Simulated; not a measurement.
**What other settings do to the phonons of CdF2 monolayer (1T)**

Which inputs matter for the phonons of CdF2 monolayer (1T), and which break the run?

Method: DFT PBE, scalar-relativistic, plane waves, PAW.

Report form: the programs' logs are mostly left out.

## (1) The structure

The cell holds 3 atoms: 1 Cd and 2 F. Cell: a = 3.553 Å, b = 3.553 Å, c = 27.600 Å, α = 90.0°, β = 90.0°, γ = 120.0°. Vacuum lies along c.

## (2) Zone-centre response

The cell comes from relaxations at this level that are not shown. The zone centre comes first: it holds the modes that light can see, as far as symmetry allows. The response to a homogeneous field gives the Born charges and the dielectric tensor, and its change with displacement the Raman tensors.

input.yaml reads:

```yaml
crystal:
  lattice:
    - [3.5531597788, 0.0, 0.0]
    - [-1.7765798894, 3.0771266321, 0.0]
    - [0.0, 0.0, 27.6]
  atoms:
    - { symbol: Cd, position: [0.0, 0.0, 0.3623188406] }
    - { symbol: F, position: [0.3333333333, 0.6666666667, 0.3983442834] }
    - { symbol: F, position: [0.6666666667, 0.3333333333, 0.3262933978] }
  periodic: [true, true, false]
kpoints:
  mp_grid: { grid: [12, 12, 1] }
hamiltonian:
  xc: pbe
scf:
  occupations: { method: fixed }
output:
  eigenvalues: true
phonons:
  method: dfpt
  dielectric: true
  raman: true
```

Started as:

```
> dft run input.yaml --threads 4 --pin off --max-ram 14336MiB --backend cpu --events-out ev --progress --plain --runs-dir out
```

Elapsed: 4.3 min, on 4 threads of Arm Neoverse V1, shared host; peak memory 2 GiB.

Numbers from this step:

```yaml
gap_on_the_k_mesh: 3.871 eV
sum_rule_residual_before_enforcement: 1.10e-4 eV/Å²
miss_of_the_charge_sum_rule: 2.07e-5 e
point_group: -3m
area_per_atom: 3.645 Å²
highest_optical_mode_at_the_zone_centre_no_lo_to_term: 303.9 cm⁻¹
lowest_optical_zone_centre_mode: 228.4 cm⁻¹
largest_born_charge_third_of_the_trace: 1.961 e
```

Without the LO-TO term. Patterns of degenerate modes are one choice out of their space. The modes at Γ (shares of kinetic energy by element, %):

```
mode  frequency (cm⁻¹)  symmetry  Cd %  F %
   1               0.0  acoustic    75   25
   2               0.0  acoustic    75   25
   3               0.0  acoustic    75   25
   4             228.4        Eg     0  100
   5             228.4        Eg     0  100
   6             252.5        Eu    25   75
   7             252.5        Eu    25   75
   8             287.4       A1g     0  100
   9             303.9       A2u    25   75
```

Displacements in mode 5 (228.4 cm⁻¹), the largest set to 1:
```
Cd1  0.00  0.00  0.00
F2   1.00  0.00  0.00
F3  -1.00  0.00  0.00
```

Displacements in mode 7 (252.5 cm⁻¹), the largest set to 1:
```
Cd1 -0.34  0.00  0.00
F2   1.00  0.00  0.00
F3   1.00  0.00  0.00
```

Before it was imposed, the acoustic sum rule was missed by 1.1e-4 eV/Å² and the charge sum rule by 2.1e-5 e. Small misses are needed for a sound result but don't prove that mesh and cutoff are converged. The lowest optical mode is real, 228 cm⁻¹.

## (3) The dispersion

Stability and thermal properties need the whole zone. Linear response on a 6×6×1 q mesh gives force constants as far as a supercell of that size would, and the tensors from the zone-centre run are typed in so that the long-range dipole term is interpolated apart.

input.yaml, the sections that differ from step 2:

```yaml
phonons:
  method: dfpt
  qmesh: [6, 6, 1]
  temperatures: { t_max: 1000, t_step: 50 }
  qpath:
    path:
      - [0.0, 0.0, 0.0]
      - [0.5, 0.0, 0.0]
      - [0.33333333, 0.33333333, 0.0]
      - [0.0, 0.0, 0.0]
    npoints: 10
  isolated: true
  non_analytic_term:
    high_frequency_dielectric_tensor: [[1.2694, 0.0, 0.0], [0.0, 1.2694, 0.0], [0.0, 0.0, 1.0849]]
    born_effective_charges:
      - { species: Cd, tensor: [[2.5684, 0.0, 0.0], [0.0, 2.5684, 0.0], [0.0, 0.0, 0.7462]] }
      - { species: F, tensor: [[-1.2842, 0.0, 0.0], [0.0, -1.2842, 0.0], [0.0, 0.0, -0.3731]] }
      - { species: F, tensor: [[-1.2842, 0.0, 0.0], [0.0, -1.2842, 0.0], [0.0, 0.0, -0.3731]] }
    source: "zone-centre run at this cell"
# crystal, kpoints, hamiltonian, scf, output: as in step 2
```

Wall time 10 min (4 threads); peak memory 2.1 GiB; 40 min of CPU time.

This step gave:

```
sum-rule residual before enforcement                       : 1.19e-5 eV/Å²
lowest frequency on the path                               : 0 cm⁻¹
highest frequency on the path or at a solved wavevector    : 361.3 cm⁻¹
mean frequency                                             : 207.3 cm⁻¹
lowest mode on the q mesh (acoustic modes at Γ apart)      : 13.4 cm⁻¹
zero-point energy per atom                                 : 38.58 meV
heat capacity at 300 K                                     : 22.60 J/(mol atoms K)
vibrational entropy at 300 K                               : 31.67 J/(mol atoms K)
edges of the widest gap between branches, on path and mesh : 150.5, 185 cm⁻¹
```

Frequencies (cm⁻¹) solved at each irreducible wavevector; negative means imaginary. Frequencies by wavevector, by row:

```csv
q in reciprocal lattice units,star,mode 1,mode 2,mode 3,mode 4,mode 5,mode 6,mode 7,mode 8,mode 9
0 0 0,1,0,0,0,228.4,228.4,252.5,252.5,287.4,303.9
0 0.1667 0,6,13.4,42.7,75.2,211.9,234.1,271.2,274.3,284.6,355
0 0.3333 0,6,37.2,76.8,130.7,193.3,228.3,255.5,292.2,295.7,359.7
0 -0.5 0,3,48.6,91,150.5,185,218.6,252.6,300.4,305.1,355.2
0.1667 0.1667 0,6,30.7,79.3,113.4,221.9,229.3,232.8,284.6,303.5,359.1
0.1667 0.3333 0,12,46.4,109,141.1,206,214.5,242.4,297.4,308.9,354.6
0.3333 0.3333 0,2,49.5,137.8,137.8,209.2,209.2,241.2,305.4,305.4,352.2
```

Symmetry leaves 7 wavevectors to solve. The lowest mode among them, the acoustic zeros apart, lies at q = (0, 0.167, 0) and is real, 13.4 cm⁻¹.

## (4) Test: a smaller cell

The change under test: a smaller cell. A smaller cell should stiffen most modes. Against the base run the input also has a 2×2×1 q mesh, its own field response in place of the typed tensors and a cap on SCF iterations.

The program solves this slab on a cell height of its own, 27.6 Å, in place of the one typed.

input.yaml reads:

```yaml
crystal:
  lattice:
    - [3.3755017898, 0.0, 0.0]
    - [-1.6877508949, 2.9232703005, 0.0]
    - [0.0, 0.0, 26.22]
  atoms:
    - { symbol: Cd, position: [0.0, 0.0, 0.3623188406] }
    - { symbol: F, position: [0.3333333333, 0.6666666667, 0.3983442834] }
    - { symbol: F, position: [0.6666666667, 0.3333333333, 0.3262933978] }
  periodic: [true, true, false]
kpoints:
  mp_grid: { grid: [12, 12, 1] }
hamiltonian:
  xc: pbe
scf:
  occupations: { method: fixed }
  max_iter: 80
output:
  eigenvalues: true
phonons:
  method: dfpt
  dielectric: true
  qmesh: [2, 2, 1]
  temperatures: { t_max: 1000, t_step: 50 }
  qpath:
    path:
      - [0.0, 0.0, 0.0]
      - [0.5, 0.0, 0.0]
      - [0.33333333, 0.33333333, 0.0]
      - [0.0, 0.0, 0.0]
    npoints: 10
  isolated: true
```

Run time: 1.9 min. Hardware: 4 threads; peak memory 1.3 GiB.

The run finished. A setting was moved off its sound value on purpose, so it serves as a test and not as the result.

The fault put into the input: a cell 5 % too short on each side.

## (5) Test: a typed displacement of 0.002 Å

The change under test: a typed displacement of 0.002 Å. A short step drowns in force noise and a long one picks up anharmonic terms. Against the base run the input also has finite displacements, to which this key belongs, in place of linear response, in a 2×2×1 supercell and no typed dielectric and Born tensors.

input.yaml: that of step 4 with these lines changed.

```diff
@@ -2,5 +2,5 @@
   lattice:
-    - [3.3755017898, 0.0, 0.0]
-    - [-1.6877508949, 2.9232703005, 0.0]
-    - [0.0, 0.0, 26.22]
+    - [3.5531597788, 0.0, 0.0]
+    - [-1.7765798894, 3.0771266321, 0.0]
+    - [0.0, 0.0, 27.6]
   atoms:
@@ -16,3 +16,2 @@
   occupations: { method: fixed }
-  max_iter: 80
 output:
@@ -20,5 +19,4 @@
 phonons:
-  method: dfpt
-  dielectric: true
-  qmesh: [2, 2, 1]
+  method: fd
+  supercell: [2, 2, 1]
   temperatures: { t_max: 1000, t_step: 50 }
@@ -31,2 +29,2 @@
     npoints: 10
-  isolated: true
+  amplitude: 0.002
```

It took 1.7 min on 4 threads; peak memory 2.6 GiB.

This step gave:

* atoms in the supercell: 12
* sum-rule residual before enforcement: 2.83e-4 eV/Å²
* lowest frequency on the path: -26.59 cm⁻¹
* highest frequency on the path or at a solved wavevector: 355.3 cm⁻¹

Without the LO-TO term. Patterns of degenerate modes are one choice out of their space. The modes at Γ (shares of kinetic energy by element, %):

```csv
mode,frequency (cm⁻¹),symmetry,Cd %,F %
1,0.0,acoustic,75,25
2,0.0,acoustic,75,25
3,0.0,acoustic,75,25
4,228.4,Eg,0,100
5,228.4,Eg,0,100
6,252.5,Eu,25,75
7,252.5,Eu,25,75
8,287.4,A1g,0,100
9,303.9,A2u,25,75
```

With finite displacements and a typed displacement of 0.002 Å in place of linear response, the modes at Γ move by less than 0.1 cm⁻¹.

## (6) Test: Gaussian smearing 0.3 eV

The change under test: Gaussian smearing 0.3 eV. Smearing changes how the states near the Fermi level or the gap screen a displacement. Against the base run the input also has a 2×2×1 q mesh and no typed dielectric and Born tensors.

input.yaml: that of step 5 with these lines changed.

```diff
@@ -15,3 +15,3 @@
 scf:
-  occupations: { method: fixed }
+  occupations: { method: gaussian, width: 0.3 }
 output:
@@ -19,4 +19,4 @@
 phonons:
-  method: fd
-  supercell: [2, 2, 1]
+  method: dfpt
+  qmesh: [2, 2, 1]
   temperatures: { t_max: 1000, t_step: 50 }
@@ -29,2 +29 @@
     npoints: 10
-  amplitude: 0.002
```

It took 91 s on 4 threads; peak memory 1.2 GiB.

This step gave:

| Quantity | Value |
| --- | --- |
| sum-rule residual before enforcement | 2.22e-5 eV/Å² |
| lowest frequency on the path | -26.60 cm⁻¹ |
| lowest mode on the q mesh (acoustic modes at Γ apart) | 48.56 cm⁻¹ |

Frequencies (cm⁻¹) solved at each irreducible wavevector; negative means imaginary. Frequencies by wavevector, by row:

| q in reciprocal lattice units | star | mode 1 | mode 2 | mode 3 | mode 4 | mode 5 | mode 6 | mode 7 | mode 8 | mode 9 |
| --- | --- | --- | --- | --- | --- | --- | --- | --- | --- | --- |
| 0 0 0 | 1 | 0 | 0 | 0 | 228.4 | 228.4 | 252.5 | 252.5 | 287.4 | 303.9 |
| 0 -0.5 0 | 3 | 48.6 | 91 | 150.5 | 185 | 218.6 | 252.6 | 300.4 | 305.1 | 355.2 |

Without the LO-TO term. Patterns of degenerate modes are one choice out of their space. Modes at Γ, with each element's share of the kinetic energy:

(Unchanged from step 2.)

With Gaussian smearing 0.3 eV the modes at Γ move by less than 0.1 cm⁻¹. The gap is many times the width, so the smearing changes the occupations by next to nothing.

## (7) Results

- highest optical mode at the zone centre (no LO-TO term), base: 304 cm⁻¹
- lowest optical zone-centre mode, base: 228 cm⁻¹
- highest optical mode at the zone centre (no LO-TO term), a typed displacement of 0.002 Å: 304 cm⁻¹
- lowest optical zone-centre mode, a typed displacement of 0.002 Å: 228 cm⁻¹
- highest optical mode at the zone centre (no LO-TO term), Gaussian smearing 0.3 eV: 304 cm⁻¹
- lowest optical zone-centre mode, Gaussian smearing 0.3 eV: 228 cm⁻¹

In words: Of the tests that ran, the largest move (112.6 cm⁻¹) comes with a smaller cell. With a smaller cell the modes at Γ move by up to 112.6 cm⁻¹, and the result is not to be trusted. With finite displacements and a typed displacement of 0.002 Å in place of linear response, the modes at Γ move by less than 0.1 cm⁻¹. With Gaussian smearing 0.3 eV the modes at Γ move by less than 0.1 cm⁻¹. The gap is many times the width, so the smearing changes the occupations by next to nothing. In a sheet or slab the interpolated bending branch near Γ is rough, since the rotational sum rule isn't imposed. Dielectric tensors refer to the cell with its vacuum. The starting cell was built on a prototype and not taken from a measurement. These are harmonic frequencies at zero temperature: anharmonic shifts, linewidths and thermal expansion are left out.

[Logs are printed without paths, hosts, clocks, repeated set-up lines and the standing remarks that a program may print on its own settings, such as how far it seeks lower states.]

[Hosts, paths, dates, database ids (printed as entryN), source tags and the programs' standing remarks are cut or masked in the printed files.]
